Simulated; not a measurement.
Records of electronic-structure calculations.

```
! title: λ, α²F and ρ(T) of Sc2C MXene sheet
! method: DFT PBEsol, scalar-relativistic, plane waves, PAW
! program: unnamed code
! settings of one run: cutoff 420 eV, 9×9×1 k-mesh, Methfessel-Paxton occupations, smearing width 0.2 eV, 18×18×1 scattering mesh, 3×3×1 q-mesh
! cost: 8 runs, 9.6 min in all on 4 threads of Arm Neoverse V1, shared host (the runs of this entry)
! notes: Values taken over the cell’s volume include its vacuum. The program’s warnings: eigensolver not converged and symmetry narrowed by fft grid. The resistivity is not converged: the component that moves most changes by 13 % between the two finest meshes at 300 K. The structure is a hand-built model. In the run quoted no mode is imaginary at the wavevectors of the 3×3×1 mesh; wavevectors off that mesh are interpolated. Only scattering by harmonic phonons counts; impurities, grain boundaries and thermal expansion are left out. The structure was built by hand as an ordered model, and its stability against other phases was not tested.
! run: PBEsol, q 3×3×1, k 9×9×1, scattering 18×18×1
! coupling constant λ: 0.271
! log mean phonon energy ħω_log: 30.7 meV
! states at the Fermi level: 1.59 states/eV/spin/cell
! sheet resistance at 300 K: 443 Ω per square
! change between its two finest scattering meshes: λ 11 %, resistivity at 300 K 13 %
! time of that run: 2.7 min
CELL_PARAMETERS angstrom
3.27455 0.00000 0.00000
-1.63727 2.83584 0.00000
0.00000 0.00000 28.40000
ATOMIC_POSITIONS crystal
Sc 0.00000 0.00000 0.22684
C 0.33333 0.66667 0.26937
Sc 0.66667 0.33333 0.31189
```

[Logs are printed without paths, hosts, clocks, repeated set-up lines and the standing remarks that a program may print on its own settings, such as how far it seeks lower states.]

[Hosts, paths, dates, database ids (printed as entryN), source tags and the programs' standing remarks are cut or masked in the printed files.]
